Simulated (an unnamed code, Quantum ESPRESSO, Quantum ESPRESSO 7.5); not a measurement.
**Ballistic transmission: vacuum gap of 6.0 Å between two Ta(100) faces**

Aim: the zero-bias transmission with pwcond for this junction: vacuum gap of 6.0 Å between two Ta(100) faces.

Program: Quantum ESPRESSO 7.5. Level of theory: plane-wave DFT, PBE, JTH PAW pseudopotentials (cross-check by the unnamed code with PAW datasets). Results are calculated unless marked as measured.

### 1. The starting structure

The cell holds 20 atoms: 20 Ta. Its edges and angles: a = 3.320 Å, b = 3.320 Å, c = 37.540 Å, α = 90.0°, β = 90.0°, γ = 90.0°. It derives from Ta. Regions: left lead, 10 atoms (10 Ta); right lead, 10 atoms (10 Ta). The structure is stacked along c, and the current runs across the ab planes.

### 2. SCF with pw.x

One periodic cell holds a stretch of lead, the junction and more lead; the atoms stay as built.

scf.in reads:

```
&control
  prefix = 'scf'
  outdir = './out'
  pseudo_dir = './pseudo'
  calculation = 'scf'
  tprnfor = .true.
/
&system
  ibrav = 0
  nat = 20
  ntyp = 1
  ecutwfc = 45
  ecutrho = 360
  occupations = 'smearing'
  smearing = 'mv'
  degauss = 0.01
/
&electrons
  conv_thr = 1e-07
  mixing_beta = 0.25
  electron_maxstep = 120
  mixing_mode = 'local-TF'
/
ATOMIC_SPECIES
  Ta  180.9479  Ta.GGA_PBE-JTH.UPF
CELL_PARAMETERS angstrom
  3.32000000000000 0.00000000000000 0.00000000000000
  0.00000000000000 3.32000000000000 0.00000000000000
  0.00000000000000 0.00000000000000 37.53999999999999
ATOMIC_POSITIONS crystal
  Ta  0.000000000000 0.000000000000 0.000000000000
  Ta  0.500000000000 0.500000000000 0.044219499201
  Ta  0.000000000000 0.000000000000 0.088438998402
  Ta  0.500000000000 0.500000000000 0.132658497603
  Ta  0.000000000000 0.000000000000 0.176877996803
  Ta  0.500000000000 0.500000000000 0.221097496004
  Ta  0.000000000000 0.000000000000 0.265316995205
  Ta  0.500000000000 0.500000000000 0.309536494406
  Ta  0.000000000000 0.000000000000 0.353755993607
  Ta  0.500000000000 0.500000000000 0.397975492808
  Ta  0.000000000000 0.000000000000 0.557805007991
  Ta  0.500000000000 0.500000000000 0.602024507192
  Ta  0.000000000000 0.000000000000 0.646244006393
  Ta  0.500000000000 0.500000000000 0.690463505594
  Ta  0.000000000000 0.000000000000 0.734683004795
  Ta  0.500000000000 0.500000000000 0.778902503996
  Ta  0.000000000000 0.000000000000 0.823122003197
  Ta  0.500000000000 0.500000000000 0.867341502397
  Ta  0.000000000000 0.000000000000 0.911561001598
  Ta  0.500000000000 0.500000000000 0.955780500799
K_POINTS automatic
  7 7 1 0 0 0
```

Run with:

```
$ OMP_NUM_THREADS=1 mpirun -n 4 pw.x -nk 2 -in scf.in > scf.out
```

What it wrote:

```text
Program PWSCF v.7.5 starts
[citation notice left out]

     Parallel version (MPI & OpenMP), running on       4 processor cores
     Number of MPI processes:                 4
     Threads/MPI process:                     1

     MPI processes distributed on     1 nodes
[...]
Current dimensions of program PWSCF are:
     Max number of different atomic species (ntypx) = 10
     Max number of k-points (npk) =  40000
     Max angular momentum in pseudopotentials (lmaxx) =  4
     file Ta.GGA_PBE-JTH.UPF: wavefunction(s)  5S 6S 5P 6P 5D 0D renormalized
     Message from routine setup:
     using ibrav=0 with symmetry is DISCOURAGED, use correct ibrav instead

     K-points division:     npool     =       2
     R & G space division:  proc/nbgrp/npool/nimage =       2
     Subspace diagonalization in iterative solution of the eigenvalue problem:
     a serial algorithm will be used

     Parallelization info
     --------------------
     sticks:   dense  smooth     PW     G-vecs:    dense   smooth      PW
     Min         558     280     88               160848    56902    9284
     Max         559     281     89               160881    56905    9297
     Sum        1117     561    177               321729   113807   18581

     Using Slab Decomposition

     bravais-lattice index     =            0
     lattice parameter (alat)  =       6.2739  a.u.
     unit-cell volume          =    2792.3319 (a.u.)^3
     number of atoms/cell      =           20
     number of atomic types    =            1
     number of electrons       =       260.00
     number of Kohn-Sham states=          156
     kinetic-energy cutoff     =      45.0000  Ry
     charge density cutoff     =     360.0000  Ry
     scf convergence threshold =      1.0E-07
     mixing beta               =       0.2500
     number of iterations used =            8  local-TF  mixing
     Exchange-correlation= SLA PW PBX PBC
                           (   1   4   3   4   0   0   0)

     celldm(1)=   6.273891  celldm(2)=   0.000000  celldm(3)=   0.000000
     celldm(4)=   0.000000  celldm(5)=   0.000000  celldm(6)=   0.000000

     crystal axes: (cart. coord. in units of alat)
               a(1) = (   1.000000   0.000000   0.000000 )
               a(2) = (   0.000000   1.000000   0.000000 )
               a(3) = (   0.000000   0.000000  11.307229 )

     reciprocal axes: (cart. coord. in units 2 pi/alat)
               b(1) = (  1.000000  0.000000  0.000000 )
               b(2) = (  0.000000  1.000000  0.000000 )
               b(3) = (  0.000000  0.000000  0.088439 )

     PseudoPot. # 1 for Ta read from file:
     ./pseudo/Ta.GGA_PBE-JTH.UPF
     Pseudo is Projector augmented-wave + core cor, Zval = 13.0
     Generated using ATOMPAW code
     Shape of augmentation charge: SINC**2
     Using radial grid of 1120 points,  6 beta functions with:
                l(1) =   0
                l(2) =   0
                l(3) =   1
                l(4) =   1
                l(5) =   2
                l(6) =   2
     Q(r) pseudized with 0 coefficients

     atomic species   valence    mass     pseudopotential
     Ta               13.00   180.94790     Ta( 1.00)

      8 Sym. Ops. (no inversion) found

   Cartesian axes

     site n.     atom                  positions (alat units)
         1        Ta     tau(   1) = (   0.0000000   0.0000000   0.0000000  )
         2        Ta     tau(   2) = (   0.5000000   0.5000000   0.5000000  )
         3        Ta     tau(   3) = (   0.0000000   0.0000000   1.0000000  )
         4        Ta     tau(   4) = (   0.5000000   0.5000000   1.5000000  )
         5        Ta     tau(   5) = (   0.0000000   0.0000000   2.0000000  )
         6        Ta     tau(   6) = (   0.5000000   0.5000000   2.5000000  )
         7        Ta     tau(   7) = (   0.0000000   0.0000000   3.0000000  )
         8        Ta     tau(   8) = (   0.5000000   0.5000000   3.5000000  )
         9        Ta     tau(   9) = (   0.0000000   0.0000000   4.0000000  )
        10        Ta     tau(  10) = (   0.5000000   0.5000000   4.5000000  )
        11        Ta     tau(  11) = (   0.0000000   0.0000000   6.3072289  )
        12        Ta     tau(  12) = (   0.5000000   0.5000000   6.8072289  )
        13        Ta     tau(  13) = (   0.0000000   0.0000000   7.3072289  )
        14        Ta     tau(  14) = (   0.5000000   0.5000000   7.8072289  )
        15        Ta     tau(  15) = (   0.0000000   0.0000000   8.3072289  )
        16        Ta     tau(  16) = (   0.5000000   0.5000000   8.8072289  )
        17        Ta     tau(  17) = (   0.0000000   0.0000000   9.3072289  )
        18        Ta     tau(  18) = (   0.5000000   0.5000000   9.8072289  )
        19        Ta     tau(  19) = (   0.0000000   0.0000000  10.3072289  )
        20        Ta     tau(  20) = (   0.5000000   0.5000000  10.8072289  )

     number of k points=    10  Marzari-Vanderbilt smearing, width (Ry)=  0.0100
                       cart. coord. in units 2pi/alat
        k(    1) = (   0.0000000   0.0000000   0.0000000), wk =   0.0408163
        k(    2) = (   0.0000000   0.1428571   0.0000000), wk =   0.1632653
        k(    3) = (   0.0000000   0.2857143   0.0000000), wk =   0.1632653
        k(    4) = (   0.0000000   0.4285714   0.0000000), wk =   0.1632653
        k(    5) = (   0.1428571   0.1428571   0.0000000), wk =   0.1632653
        k(    6) = (   0.1428571   0.2857143   0.0000000), wk =   0.3265306
        k(    7) = (   0.1428571   0.4285714   0.0000000), wk =   0.3265306
        k(    8) = (   0.2857143   0.2857143   0.0000000), wk =   0.1632653
        k(    9) = (   0.2857143   0.4285714   0.0000000), wk =   0.3265306
        k(   10) = (   0.4285714   0.4285714   0.0000000), wk =   0.1632653

     Dense  grid:   321729 G-vectors     FFT dimensions: (  40,  40, 432)

     Smooth grid:   113807 G-vectors     FFT dimensions: (  27,  27, 320)

     Estimated max dynamical RAM per process >     532.89 MB

     Estimated total dynamical RAM >       2.00 GB

     Initial potential from superposition of free atoms

     starting charge     259.9831, renormalised to     260.0000
     Starting wfcs are  360 randomized atomic wfcs
     Checking if some PAW data can be deallocated...

     total cpu time spent up to now is       14.4 secs

     per-process dynamical memory:   209.1 Mb

     Self-consistent Calculation

     iteration #  1     ecut=    45.00 Ry     beta= 0.25
     Davidson diagonalization with overlap
     ethr =  1.00E-02,  avg # of iterations =  2.0

     total cpu time spent up to now is       30.5 secs

[...]
9.4642   9.5453   9.6831   9.8958  10.1552  10.4405  10.7333  11.0198
    11.2960  11.5675  11.8092  12.0446  12.2357  12.4153  12.5366  12.6501
    12.7390  12.8083  12.8423  12.8446  12.8934  13.0015  13.1921  13.4741
    13.8120  14.1627  14.4920  14.6668  14.6944  14.7006  14.7532  14.7672
    14.8736  14.8933  14.9320  14.9492  15.0776  15.0969  15.2078  15.3377
    15.3453  15.3679  15.4509  15.4822  15.5040  15.5120  15.5400  15.6339
    15.6567  15.6892  15.8174  15.9967  16.0021  16.0439  16.1984  16.2991
    16.5356  16.7636  16.9015  17.1745  17.2216  17.3110  17.3156  17.3557
    17.4759  17.5097  17.5298  17.6035  17.6138  17.7676  17.8673  17.9300
    17.9724  18.0513  18.1654  18.2505

          k = 0.0000 0.4286 0.0000 ( 14216 PWs)   bands (ev):

   -52.7617 -52.7617 -51.7392 -51.7392 -51.5644 -51.5644 -51.5039 -51.4970
   -51.4887 -51.4872 -51.4857 -51.4820 -51.4760 -51.4677 -51.4638 -51.4635
   -51.4552 -51.4552 -51.4376 -51.4376 -19.3221 -19.3220 -19.3086 -19.3085
   -19.0578 -19.0577 -18.6058 -18.6055 -18.5873 -18.5873 -18.5624 -18.5602
   -18.5099 -18.5074 -18.4387 -18.4369 -18.3619 -18.3596 -18.2878 -18.2778
   -18.2126 -18.2125 -18.1494 -18.1494 -18.1337 -18.0616 -17.9937 -17.9835
   -17.9786 -17.9775 -17.9745 -17.9589 -17.9390 -17.9222 -17.9210 -17.9039
   -17.8910 -17.8746 -17.8684 -17.8567 -17.8434 -17.8270 -17.8227 -17.8169
   -17.8109 -17.7968 -17.7933 -17.7933 -17.7513 -17.7428 -17.6843 -17.6829
   -17.6248 -17.6246 -17.5741 -17.5739 -17.5354 -17.5340 -17.5207 -17.5202
    11.0919  11.1014  11.1546  11.2214  11.2695  11.2924  11.3011  11.3069
    11.3158  11.3776  11.4802  11.6189  11.7805  11.9662  12.1356  12.2955
    12.4077  12.5039  12.5571  12.5613  13.9780  13.9844  14.0612  14.2130
    14.2225  14.2645  14.2765  14.3024  14.4063  14.4389  14.5873  14.6219
    14.6600  14.8313  14.8993  14.9075  14.9536  15.0203  15.1872  15.2220
    15.2491  15.2982  15.3778  15.4185  15.4646  15.6069  15.6410  15.6854
    15.9172  15.9481  16.0576  16.0848  16.2427  16.2703  16.4313  16.4725
    16.4897  16.5355  16.7197  16.7309  16.8285  16.8594  17.1584  17.2058
    17.3503  17.3837  17.4786  17.5661  17.6439  17.7697  17.8527  17.8813
    18.1432  18.1834  18.2107  18.3751

          k = 0.1429 0.1429 0.0000 ( 14287 PWs)   bands (ev):

   -52.7667 -52.7667 -51.7495 -51.7495 -51.5780 -51.5780 -51.5601 -51.5467
   -51.5317 -51.5184 -51.5045 -51.4946 -51.4801 -51.4632 -51.4506 -51.4356
   -51.4235 -51.4162 -51.3983 -51.3982 -19.2954 -19.2953 -19.1454 -19.1454
   -19.1383 -19.1382 -18.4239 -18.4238 -18.3904 -18.3868 -18.3729 -18.3674
   -18.3618 -18.3602 -18.3365 -18.3323 -18.3253 -18.2957 -18.2813 -18.2725
   -18.2456 -18.2325 -18.2097 -18.1929 -18.1671 -18.1490 -18.1343 -18.1008
   -18.0929 -18.0737 -18.0372 -18.0233 -18.0028 -17.9748 -17.9578 -17.9321
   -17.9067 -17.8978 -17.8622 -17.8407 -17.8343 -17.7931 -17.7883 -17.7762
   -17.7437 -17.7321 -17.7178 -17.6771 -17.6709 -17.6402 -17.6154 -17.6056
   -17.5846 -17.5653 -17.5649 -17.5594 -17.5506 -17.5502 -17.5271 -17.5133
     8.6658   8.7727   8.9539   9.2326   9.5833   9.9907  10.4296  10.8901
    11.3477  11.8122  12.2187  12.4176  12.5073  12.5550  12.5821  12.5957
    12.6587  12.6713  12.7962  12.8258  12.9566  12.9750  13.0528  13.1825
    13.1989  13.2186  13.4211  13.6739  13.9480  14.2199  14.4785  14.7150
    14.8246  14.9271  15.0365  15.1169  15.2901  15.3195  15.3202  15.3835
    15.4085  15.4526  15.5453  15.5498  15.6037  15.6439  15.7327  15.7557
    15.7761  15.8076  15.8118  15.9238  15.9420  16.0082  16.0163  16.0740
    16.1656  16.2283  16.6759  16.7847  17.1785  17.3914  17.4050  17.7408
    17.8305  17.9128  17.9230  18.0172  18.0554  18.2079  18.2113  18.2741
    18.2898  18.4618  18.6246  18.7100

          k = 0.1429 0.2857 0.0000 ( 14227 PWs)   bands (ev):

   -52.7633 -52.7632 -51.7430 -51.7430 -51.5696 -51.5696 -51.5350 -51.5239
   -51.5118 -51.5029 -51.4945 -51.4887 -51.4775 -51.4639 -51.4554 -51.4453
   -51.4370 -51.4339 -51.4152 -51.4151 -19.3007 -19.3007 -19.2340 -19.2340
   -19.1210 -19.1210 -18.4945 -18.4938 -18.4755 -18.4716 -18.4585 -18.4535
   -18.4215 -18.4141 -18.3894 -18.3818 -18.3816 -18.3642 -18.3216 -18.2645
   -18.2269 -18.2250 -18.1944 -18.1763 -18.1698 -18.1499 -18.1219 -18.1158
   -18.1078 -18.0823 -18.0597 -18.0298 -18.0001 -17.9819 -17.9763 -17.9435
   -17.9304 -17.8964 -17.8785 -17.8524 -17.8222 -17.8105 -17.7739 -17.7732
   -17.7354 -17.7268 -17.6989 -17.6900 -17.6727 -17.6669 -17.6603 -17.6335
   -17.6110 -17.5927 -17.5779 -17.5661 -17.5624 -17.5623 -17.5530 -17.5519
     9.7738   9.8642  10.0161  10.2477  10.5285  10.8345  11.1413  11.4317
    11.7013  11.9602  12.1920  12.4262  12.6261  12.8235  12.8725  12.9570
    12.9937  13.0807  13.1752  13.1927  13.2465  13.2779  13.2786  13.4866
    13.8363  14.1512  14.2728  14.3019  14.4524  14.4661  14.4801  14.4833
    14.5420  14.5837  14.6175  14.6852  14.8499  14.9032  14.9111  15.0196
    15.0296  15.0407  15.0638  15.0902  15.1518  15.1875  15.1958  15.2315
    15.3058  15.3170  15.3573  15.3896  15.4497  15.5139  15.6299  15.7428
    15.8747  15.9219  16.1105  16.3472  16.8069  16.8579  17.3932  17.4685
    18.0315  18.1792  18.2542  18.3578  18.3941  18.4555  18.5203  18.5259
    18.6346  18.6638  18.6747  18.6829

[...]
the Fermi energy is    15.5920 ev

!    total energy              =  -14542.43534971 Ry
     total all-electron energy =    -14542.435350 Ry
     estimated scf accuracy    <       0.00000006 Ry
     smearing contrib. (-TS)   =       0.00240936 Ry
     internal energy E=F+TS    =  -14542.43775907 Ry

     The total energy is F=E-TS. E is the sum of the following terms:
     one-electron contribution =   -3696.82287496 Ry
     hartree contribution      =    2013.03859443 Ry
     xc contribution           =    -543.88490685 Ry
     ewald contribution        =    -216.07285484 Ry
     one-center paw contrib.   =  -12098.69571686 Ry

     convergence has been achieved in  18 iterations

     Forces acting on atoms (cartesian axes, Ry/au):

     atom    1 type  1   force =     0.00000000    0.00000000   -0.00294613
     atom    2 type  1   force =     0.00000000    0.00000000   -0.00125671
     atom    3 type  1   force =     0.00000000    0.00000000    0.00157731
     atom    4 type  1   force =     0.00000000    0.00000000   -0.00111510
     atom    5 type  1   force =     0.00000000    0.00000000    0.00341258
     atom    6 type  1   force =     0.00000000    0.00000000   -0.00008769
     atom    7 type  1   force =     0.00000000    0.00000000   -0.00852749
     atom    8 type  1   force =     0.00000000    0.00000000    0.01526058
     atom    9 type  1   force =     0.00000000    0.00000000    0.04564385
     atom   10 type  1   force =     0.00000000    0.00000000   -0.05046622
     atom   11 type  1   force =     0.00000000    0.00000000    0.05050605
     atom   12 type  1   force =     0.00000000    0.00000000   -0.04558358
     atom   13 type  1   force =     0.00000000    0.00000000   -0.01519054
     atom   14 type  1   force =     0.00000000    0.00000000    0.00863146
     atom   15 type  1   force =     0.00000000    0.00000000    0.00023737
     atom   16 type  1   force =     0.00000000    0.00000000   -0.00331168
     atom   17 type  1   force =     0.00000000    0.00000000    0.00112091
     atom   18 type  1   force =     0.00000000    0.00000000   -0.00168485
     atom   19 type  1   force =     0.00000000    0.00000000    0.00104267
     atom   20 type  1   force =     0.00000000    0.00000000    0.00273723

     Total force =     0.099595     Total SCF correction =     0.000965

[...]
=------------------------------------------------------------------------------=
   JOB DONE.
=------------------------------------------------------------------------------=
```

Elapsed: 5.2 min, on 4 MPI ranks of Arm Neoverse V2, shared host; peak memory 2 GiB.

This step gave:

| Property | Result |
| --- | --- |
| free energy | -197859.9126 eV |
| Fermi energy | 15.59 eV |

The program's own clock; routines nest. Time by routine:

```
     routine  wall time (s)  calls
       PWSCF          308.6      1
   electrons          290.6      1
     c_bands          235.9     18
     cegterg          227.8     90
       h_psi          123.9    379
        fftw          81.47  76528
    vloc_psi          71.43    379
      calbec          39.93    489
    sum_band          33.56     18
h_psi:calbec          25.94    379
  add_vuspsi          25.34    379
       s_psi           25.3    379
    init_run          14.28      1
     PAW_pot          13.23     19
```

The run needed 18 iterations to bring the estimated error under 1e-07 Ry; the largest force on any atom, held or free, is 1.30 eV/Å.

[end of part 1 of 5]

[Logs are printed without paths, hosts, clocks, repeated set-up lines and the standing remarks that a program may print on its own settings, such as how far it seeks lower states.]

[Hosts, paths, dates, database ids (printed as entryN), source tags and the programs' standing remarks are cut or masked in the printed files.]

[Maps of the electrostatic potential energy from the unnamed code leave out the sawtooth potential of an applied field or a dipole correction, so their vacuum need not be flat; planar profiles and work functions include it.]
